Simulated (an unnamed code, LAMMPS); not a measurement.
# Liquid 62P2O5-12Al2O3-27MgO (mol %) at 3300 K (141 atoms): cost and accuracy of settings, part 2 of 3

One fixed geometry of liquid 62P2O5-12Al2O3-27MgO (mol %) at 3300 K (141 atoms) is solved on a ladder of settings. A setting counts as converged where the r.m.s. difference of forces stays under 1 % of the r.m.s. force.

unnamed code; Kohn-Sham DFT, PBE, PAW (set soft_2), plane waves.

The cell: 32 P, 6 Al, 7 Mg and 96 O. The network of bonds at the start is that of the classical potential that made the cell. Only the Γ point is sampled in the main run, in a cell whose shortest periodic width is 12 Å.

So far. Step 6 (Charge +1 (smearing 0.025 eV, spin polarised)): Forces differ from the reference by 187 meV/Å r.m.s., 6.2 % of their size. The charged cell sits on a uniform background, and 3 levels, counted over both spins, are partly filled, with a moment of 0.98 μB; smearing, self-interaction or a start without moments can each leave the charge so. Step 7 (Accuracy high): Forces differ from the reference by 0.013 meV/Å r.m.s., 4.0e-4 % of their size, well within a tolerance of 1 %.

## 8. Spin polarised

Spin is switched on, but no starting moments are typed.

Contents of input.yaml:

```yaml
crystal:
  lattice:
    - [12.4168, 0.0, 0.0]
    - [0.0, 12.4168, 0.0]
    - [0.0, 0.0, 12.4168]
  atoms:
    [... the 141 atom lines of step 3 ...]
kpoints:
  mp_grid: { grid: [1, 1, 1] }
hamiltonian:
  xc: pbe
scf:
  occupations: { method: fixed }
output:
  forces: true
  stress: true
  populations: true
  dos:
    method: { smearing: { sigma: 0.08 } }
    de: 0.1
    projected: { site_lists: { Al: [Al], Mg: [Mg], O: [O], P: [P] } }
  eigenvalues: true
magnetization:
  spin_polarized: true
```

Command:

```bash
> dft run input.yaml --threads 4 --pin off --max-ram 8192MiB --backend cpu --events-out ev --progress --plain --runs-dir out
```

Run time: 2.6 min. Hardware: 4 threads of Arm Neoverse N1, shared host; peak memory 3.4 GiB.

Forces differ from the reference by 0.027 meV/Å r.m.s., 9.0e-4 % of their size. The run ended on the unpolarised solution; from a start without moments that doesn't show that none is preferred.

Numbers from this run:

| Quantity | Value |
| --- | --- |
| free energy | -95357.8302 eV |
| free energy per atom | -676.2967 eV/atom |
| SCF cycles | 25 |
| pressure | 4.183 GPa |
| r.m.s. force component | 2.997 eV/Å |
| longest force | 16.27 eV/Å |
| Fermi energy | 5.039 eV |
| gap (highest filled to lowest empty level) | 0.0845 eV |
| spilling of the projection | 0.0162 |

Length of the force by element and coordination:

| element | coordination | atoms | mean length of the force (eV/Å) | spread | least | most |
| --- | --- | --- | --- | --- | --- | --- |
| Al | all | 6 | 7.53 | 3.64 | 3.11 | 14.1 |
| Al | 3 | 4 | 6.99 | 2.01 | 4.16 | 9.25 |
| Al | 4 | 2 | 8.59 | 5.48 | 3.11 | 14.1 |
| Mg | all | 7 | 1.81 | 0.784 | 1.02 | 3.13 |
| Mg | 2 | 2 | 2.67 | 0.451 | 2.22 | 3.13 |
| Mg | 3 | 2 | 1.87 | 0.759 | 1.11 | 2.63 |
| Mg | 4 | 3 | 1.19 | 0.176 | 1.02 | 1.43 |
| O | all | 96 | 3.76 | 2.30 | 0.546 | 14.4 |
| O | 1 | 22 | 3.22 | 1.61 | 1.11 | 6.78 |
| O | 2 | 72 | 3.92 | 2.47 | 0.546 | 14.4 |
| O | 3 | 2 | 3.56 | 1.05 | 2.51 | 4.60 |
| P | all | 32 | 5.83 | 3.54 | 1.26 | 16.3 |
| P | 4 | 30 | 5.92 | 3.58 | 1.26 | 16.3 |
| P | 5 | 2 | 4.48 | 2.57 | 1.91 | 7.05 |

Löwdin charges by element and coordination (they lack the spilled electrons, 0.095 e an atom on average):

| element | coordination | atoms | mean charge (e) | spread | least | most |
| --- | --- | --- | --- | --- | --- | --- |
| Al | all | 6 | 1.40 | 0.0365 | 1.35 | 1.44 |
| Al | 3 | 4 | 1.40 | 0.033 | 1.35 | 1.44 |
| Al | 4 | 2 | 1.40 | 0.0426 | 1.36 | 1.44 |
| Mg | all | 7 | 1.65 | 0.0097 | 1.64 | 1.67 |
| Mg | 2 | 2 | 1.66 | 0.0031 | 1.66 | 1.67 |
| Mg | 3 | 2 | 1.65 | 0.0095 | 1.64 | 1.66 |
| Mg | 4 | 3 | 1.65 | 0.0079 | 1.64 | 1.66 |
| O | all | 96 | -0.796 | 0.0881 | -1.03 | -0.671 |
| O | 1 | 22 | -0.822 | 0.0539 | -0.899 | -0.704 |
| O | 2 | 72 | -0.785 | 0.0937 | -1.03 | -0.671 |
| O | 3 | 2 | -0.894 | 0.0559 | -0.950 | -0.838 |
| P | all | 32 | 2.18 | 0.0923 | 1.96 | 2.32 |
| P | 4 | 30 | 2.19 | 0.0836 | 1.96 | 2.32 |
| P | 5 | 2 | 2.01 | 0.0276 | 1.98 | 2.04 |

Density of states as counts of states in windows of 1 eV (from the Fermi level), total and the larger projections:

| from (eV) | to (eV) | total up | total down | O p | P p | O s |
| --- | --- | --- | --- | --- | --- | --- |
| -18 | -17 | 3.7 | 3.7 | 0.3 | 1.2 | 5.8 |
| -17 | -16 | 1.5 | 1.5 | 0.6 | 0.3 | 1.8 |
| -16 | -15 | 4.4 | 4.4 | 5.2 | 1.2 | 1.2 |
| -15 | -14 | 4.2 | 4.2 | 5.0 | 1.2 | 0.9 |
| -14 | -13 | 6.0 | 6.0 | 7.4 | 1.8 | 1.2 |
| -13 | -12 | 6.6 | 6.6 | 8.1 | 2.3 | 1.1 |
| -12 | -11 | 8.1 | 8.1 | 10.9 | 2.7 | 1.1 |
| -11 | -10 | 9.2 | 9.2 | 12.7 | 3.2 | 0.9 |
| -10 | -9 | 13.5 | 13.5 | 19.0 | 3.7 | 2.2 |
| -9 | -8 | 21.7 | 21.7 | 32.3 | 4.4 | 3.8 |
| -8 | -7 | 26.2 | 26.2 | 42.8 | 4.1 | 3.1 |
| -7 | -6 | 35.6 | 35.6 | 60.0 | 4.3 | 3.6 |
| -6 | -5 | 37.7 | 37.7 | 66.4 | 3.3 | 2.7 |
| -5 | -4 | 38.2 | 38.2 | 69.5 | 2.5 | 1.9 |
| -4 | -3 | 31.8 | 31.8 | 59.1 | 1.6 | 1.0 |
| -3 | -2 | 28.3 | 28.3 | 52.9 | 1.5 | 0.5 |
| -2 | -1 | 9.5 | 9.5 | 18.0 | 0.3 | 0.1 |
| -1 | 0 | 6.3 | 6.3 | 11.7 | 0.2 | 0.1 |
| 0 | 1 | 3.5 | 3.5 | 2.3 | 0.7 | 0.9 |
| 1 | 2 | 6.0 | 6.0 | 2.5 | 2.2 | 1.4 |
| 2 | 3 | 9.4 | 9.4 | 3.6 | 3.8 | 2.2 |
| 3 | 4 | 14.4 | 14.4 | 5.2 | 8.0 | 2.7 |
| 4 | 5 | 19.4 | 19.4 | 6.5 | 12.5 | 3.0 |

The curve was stored every 0.100 eV, coarse against its broadening of 0.08 eV, so these counts are rough.

With fixed occupations the program's Fermi level is the highest filled level.

Between -26 and -18 eV lie 179 more states.

The stored curve holds about 764 of the 824 electrons; the rest, give or take the few that broadening carries across the Fermi level, lie in deeper levels below its range.

The levels nearest the highest filled one (over half full), pooled over k-points and spins:

| level less the highest filled one (eV) | occupation |
| --- | --- |
| -0.511 | 1 |
| -0.511 | 1 |
| -0.435 | 1 |
| -0.435 | 1 |
| 0 | 1 |
| 0 | 1 |
| 0.0845 | 0 |
| 0.0845 | 0 |
| 0.678 | 0 |
| 0.678 | 0 |
| 0.922 | 0 |
| 0.922 | 0 |

## 9. Cutoff 350 eV

A lower cutoff means fewer plane waves; the question is what that does to the forces. It goes from 420 to 350 eV.

input.yaml: that of step 8 with these lines changed.

```diff
@@ -18,3 +18,3 @@
   dos:
-    method: { smearing: { sigma: 0.08 } }
+    method: { smearing: { sigma: 0.15 } }
     de: 0.1
@@ -22,3 +22,3 @@
   eigenvalues: true
-magnetization:
-  spin_polarized: true
+basis:
+  ecutwfc: "350 eV"
```

Wall time 98 s (4 threads); peak memory 2.3 GiB; 6.2 min of CPU time.

The program notes that the cutoff lies under the one recommended for these potentials.

Forces differ from the reference by 10 meV/Å r.m.s., 0.35 % of their size, within a tolerance of 1 %; the energy by +61 meV/atom and the pressure by -0.053 GPa.

## 10. Functional r2SCAN (500 eV)

This step: Kohn-Sham DFT, r2SCAN, PAW (set soft_2), plane waves (unnamed code).

input.yaml, the sections that differ from step 9:

```yaml
hamiltonian:
  xc: r2scan
output:
  forces: true
  stress: true
  populations: intrinsic
  dos:
    method: { smearing: { sigma: 0.08 } }
    de: 0.1
    projected: { site_lists: { Al: [Al], Mg: [Mg], O: [O], P: [P] } }
  eigenvalues: true
# crystal, kpoints, scf: as in step 9
# basis: removed
```

Elapsed: 3.6 min, on 4 threads; peak memory 5.9 GiB.

Forces differ from the reference by 276 meV/Å r.m.s., 9.2 % of their size; the pressure by -5.3 GPa and the gap by +0.22 eV.

## 11. K-mesh 2×2×2

A denser mesh tests the sampling of the Brillouin zone.

This step: Kohn-Sham DFT, PBE, PAW (set soft_2), plane waves (unnamed code).

input.yaml, the sections that differ from step 10:

```yaml
kpoints:
  mp_grid: { grid: [2, 2, 2] }
hamiltonian:
  xc: pbe
output:
  forces: true
  stress: true
  populations: true
  dos:
    method: { smearing: { sigma: 0.15 } }
    de: 0.1
    projected: { site_lists: { Al: [Al], Mg: [Mg], O: [O], P: [P] } }
  eigenvalues: true
# crystal, scf: as in step 10
```

Elapsed: 24 min, on 4 threads; peak memory 7.2 GiB.

The program notes that it cut back its work space to fit the memory limit.

Forces differ from the reference by 8.3 meV/Å r.m.s., 0.28 % of their size, well within a tolerance of 1 %; the energy by -0.24 meV/atom and the gap by -0.043 eV. It took 24 min and 15 cycles; the reference's time can't be set against it, since the two runs asked for unlike analyses.

## 12. Another setting: scf.algorithm = "density_mixing"

Changed here: scf.algorithm = "density_mixing".

input.yaml, the sections that differ from step 11:

```yaml
kpoints:
  mp_grid: { grid: [1, 1, 1] }
scf:
  occupations: { method: fixed }
  algorithm: density_mixing
output:
  forces: true
  stress: true
  populations: true
  dos:
    method: { smearing: { sigma: 0.1 } }
    de: 0.1
    projected: { site_lists: { Al: [Al], Mg: [Mg], O: [O], P: [P] } }
  eigenvalues: true
# crystal, hamiltonian: as in step 11
```

Elapsed: 2 min, on 4 threads; peak memory 3 GiB; 7.6 min of CPU time.

Forces differ from the reference by 0 meV/Å r.m.s., 0 % of their size. The change had no effect here: energy, forces and cycles are those of the reference.

## 13. The ladder side by side

Differences are against the plane-wave reference (Kohn-Sham DFT, PBE, PAW (set soft_2), plane waves), whose r.m.s. force component is 3.00 eV/Å. Energies are set beside the reference only for runs with its functional, potentials and electron count. The program adds a Pulay correction for the finite basis to its stress, so pressure follows the cutoff otherwise than in a code without one. Times are for 4 threads of Arm Neoverse N1, shared host. The reference's time includes ELF and grids, which some other runs skip.

| run | Δ force, r.m.s. (meV/Å) | share of r.m.s. force (%) | Δ energy (meV/atom) | Δ pressure (GPa) | Δ gap (eV) | cycles | time | host memory (GiB) |
| --- | --- | --- | --- | --- | --- | --- | --- | --- |
| reference | - | - | - | - | - | 17 | 6.1 min | 3.0 |
| cutoff 600 eV | 0.864 | 0.0288 | -4.00 | 0.0051 | 2.0e-4 | 17 | 9.1 min | 4.5 |
| functional r2SCAN (500 eV) | 276 | 9.21 | - | -5.35 | 0.217 | 12 | 8.3 min | 5.8 |
| charge +1 (smearing 0.025 eV, spin polarised) | 187 | 6.24 | - | - | - | 39 | 8.2 min | 5.1 |
| accuracy high | 0.013 | 4.0e-4 | 0 | 0 | 0 | 20 | 2.4 min | 3.0 |
| spin polarised § | 0.027 | 9.0e-4 | 0 | 1.0e-4 | 0 | 25 | 2.6 min | 3.4 |
| cutoff 350 eV | 10.4 | 0.347 | 60.7 | -0.0535 | -0.001 | 18 | 98 s | 2.3 |
| functional r2SCAN (500 eV) | 276 | 9.21 | - | -5.35 | 0.217 | 12 | 3.6 min | 5.9 |
| k-mesh 2×2×2 | 8.26 | 0.276 | -0.242 | -0.0061 | -0.0429 | 15 | 24 min | 7.2 |
| scf.algorithm = "density_mixing" | 0 | 0 | 0 | 0 | 0 | 17 | 2 min | 3.0 |

§ No starting moments were typed, so this run doesn't test for magnetism.

## 14. The reference in detail

With the settings judged, the reference run is read for its physics.

Length of the force by element:

| element | coordination | atoms | mean length of the force (eV/Å) | spread | least | most |
| --- | --- | --- | --- | --- | --- | --- |
| Al | all | 6 | 7.53 | 3.64 | 3.11 | 14.1 |
| Mg | all | 7 | 1.81 | 0.784 | 1.02 | 3.13 |
| O | all | 96 | 3.76 | 2.30 | 0.546 | 14.4 |
| P | all | 32 | 5.83 | 3.54 | 1.26 | 16.3 |

Löwdin charges by element (they lack the spilled electrons, 0.095 e an atom on average):

| element | coordination | atoms | mean charge (e) | spread | least | most |
| --- | --- | --- | --- | --- | --- | --- |
| Al | all | 6 | 1.40 | 0.0365 | 1.35 | 1.44 |
| Mg | all | 7 | 1.65 | 0.0097 | 1.64 | 1.67 |
| O | all | 96 | -0.796 | 0.0881 | -1.03 | -0.671 |
| P | all | 32 | 2.18 | 0.0923 | 1.96 | 2.32 |

States in the cell by windows of 1 eV, zero at the Fermi level; the larger projections on atomic orbitals stand beside the total:

| from (eV) | to (eV) | total | O p | P p | O s |
| --- | --- | --- | --- | --- | --- |
| -10 | -9 | 26.7 | 18.7 | 3.7 | 2.2 |
| -9 | -8 | 42.3 | 31.4 | 4.3 | 3.7 |
| -8 | -7 | 51.1 | 41.5 | 4.0 | 3.1 |
| -7 | -6 | 71.5 | 60.3 | 4.3 | 3.6 |
| -6 | -5 | 74.7 | 65.6 | 3.2 | 2.8 |
| -5 | -4 | 76.8 | 69.7 | 2.6 | 1.9 |
| -4 | -3 | 63.6 | 59.1 | 1.6 | 1.0 |
| -3 | -2 | 56.8 | 53.1 | 1.5 | 0.6 |
| -2 | -1 | 21.2 | 20.0 | 0.4 | 0.2 |
| -1 | 0 | 13.1 | 12.3 | 0.2 | 0.1 |
| 0 | 1 | 6.8 | 2.6 | 0.6 | 0.8 |
| 1 | 2 | 11.3 | 2.4 | 2.0 | 1.4 |
| 2 | 3 | 18.9 | 3.6 | 3.7 | 2.2 |
| 3 | 4 | 28.7 | 5.1 | 7.8 | 2.7 |
| 4 | 5 | 38.3 | 6.5 | 12.3 | 3.0 |

With fixed occupations the program's Fermi level is the highest filled level.

Between -26 and -10 eV lie 266 more states.

The stored curve holds about 764 of the 824 electrons; the rest, give or take the few that broadening carries across the Fermi level, lie in deeper levels below its range.

The levels nearest the highest filled one (over half full), pooled over k-points and spins:

| level less the highest filled one (eV) | occupation |
| --- | --- |
| -0.855 | 2 |
| -0.588 | 2 |
| -0.522 | 2 |
| -0.511 | 2 |
| -0.435 | 2 |
| 0 | 2 |
| 0.0845 | 0 |
| 0.678 | 0 |
| 0.922 | 0 |
| 1.05 | 0 |
| 1.27 | 0 |
| 1.62 | 0 |

ELF in the bc plane at fractional x = 0.424, with atoms of P and Al and Mg and O within 0.2 Å of it. It is the smooth field of the valence electrons, not physical close to the nuclei.

Values, 13 rows by 16 columns, each cell a mean:
```
0.13 0.20 0.08 0.11 0.53 0.62 0.23 0.30 0.22 0.04 0.56 0.69 0.70 0.34 0.73 0.58
0.11 0.08 0.07 0.06 0.06 0.17 0.16 0.13 0.09 0.02 0.12 0.38 0.25 0.39 0.74 0.66
0.07 0.09 0.30 0.63 0.35 0.10 0.70 0.77 0.52 0.04 0.12 0.48 0.41 0.23 0.25 0.15
0.01 0.07 0.41 0.62 0.31 0.08 0.59 0.70 0.41 0.08 0.06 0.31 0.23 0.06 0.01 0.00
0.04 0.04 0.05 0.05 0.20 0.58 0.49 0.17 0.66 0.65 0.21 0.02 0.02 0.00 0.00 0.01
0.34 0.30 0.03 0.04 0.32 0.79 0.63 0.38 0.72 0.69 0.20 0.01 0.00 0.00 0.05 0.06
0.32 0.12 0.11 0.43 0.25 0.14 0.13 0.05 0.15 0.13 0.22 0.12 0.01 0.02 0.44 0.64
0.51 0.05 0.08 0.42 0.39 0.08 0.02 0.00 0.10 0.53 0.73 0.39 0.18 0.23 0.35 0.73
0.13 0.16 0.51 0.33 0.04 0.08 0.03 0.00 0.07 0.45 0.63 0.36 0.63 0.76 0.30 0.33
0.60 0.43 0.75 0.71 0.23 0.54 0.23 0.02 0.02 0.26 0.55 0.33 0.24 0.31 0.17 0.67
0.54 0.30 0.47 0.22 0.54 0.82 0.55 0.05 0.05 0.59 0.78 0.61 0.29 0.55 0.19 0.43
0.57 0.68 0.59 0.05 0.19 0.33 0.21 0.31 0.24 0.16 0.55 0.30 0.63 0.79 0.47 0.05
0.59 0.75 0.60 0.18 0.72 0.61 0.23 0.72 0.58 0.09 0.36 0.67 0.44 0.18 0.11 0.06
```
Columns run along b (12.4 Å), rows up along c (12.4 Å). Atoms in or near the plane, at fractional coordinates: P at (0.80, 0.86), P at (0.45, 0.65), Al at (0.45, 0.90), Al at (0.06, 0.91), Mg at (0.05, 0.55), O at (0.73, 0.97), O at (0.09, 0.07).

Electrostatic potential energy in the bc plane at fractional x = 0.424, with atoms of P and Al and Mg and O within 0.2 Å of it. With pseudopotentials it is smooth inside the atoms' cores, unlike the true potential.

Values in eV, 13 rows by 16 columns, each cell a mean:
```
 -9 -10   2  10  10   7  -4  -7   0   7   5 -31 -21  -1  -6   2
-10  -9   1   9  10   5 -10  -8  -5   6   8  -3 -39 -36 -16   0
  4   5   9   9  10   8  -3 -20   3   8   8   4 -14 -12   5   7
  6   8  10   9  11   8  -8 -32   0   8   9   8   8   7   7   7
 -1   1   8  10  10   0 -25 -43 -19   4   9   9   9   8   7   4
-35 -28   3   8   8  -6  -4  -7  -6   4   9   9   9   9   8   0
-10  -7   6   9   9   9   9   9   9  10   9   9   9  10   9   0
  7   8   9   6   3   6   9  10   9   5  -5   3   8   9   7  -1
  6   8   3  -6  -9  -6   8  10   9   1 -20  -7   2   0   1   0
 -7  -6 -28 -16  -7  -3   9  11  10   7  -2   3   8   8   5  -4
-23 -38  -5   7   5 -11   8  11  11   7 -22  -8   6   5   9   2
 -3 -31  -2  10  11   8   8  10  11   8 -11 -40 -15  -6  10   8
  2 -22   0  11   7   7   8   6   9   8  -1 -25  -5   9  10   8
```
Columns run along b (12.4 Å; values clipped at the 3rd and 97th percentile), rows up along c (12.4 Å). Atoms in or near the plane, at fractional coordinates: P at (0.80, 0.86), P at (0.45, 0.65), Al at (0.45, 0.90), Al at (0.06, 0.91), Mg at (0.05, 0.55), O at (0.73, 0.97), O at (0.09, 0.07).

Mean Löwdin charges: Al +1.40, Mg +1.65, O -0.80, P +2.18 e (they miss 1.6 % of the electrons, so they add up to more than the cell's charge). Within 0.4 eV of the Fermi level the largest share is O p (74 % of the projected weight).

(Continued in part 3 of 3.)

[Logs are printed without paths, hosts, clocks, repeated set-up lines and the standing remarks that a program may print on its own settings, such as how far it seeks lower states.]

[Hosts, paths, dates, database ids (printed as entryN), source tags and the programs' standing remarks are cut or masked in the printed files.]
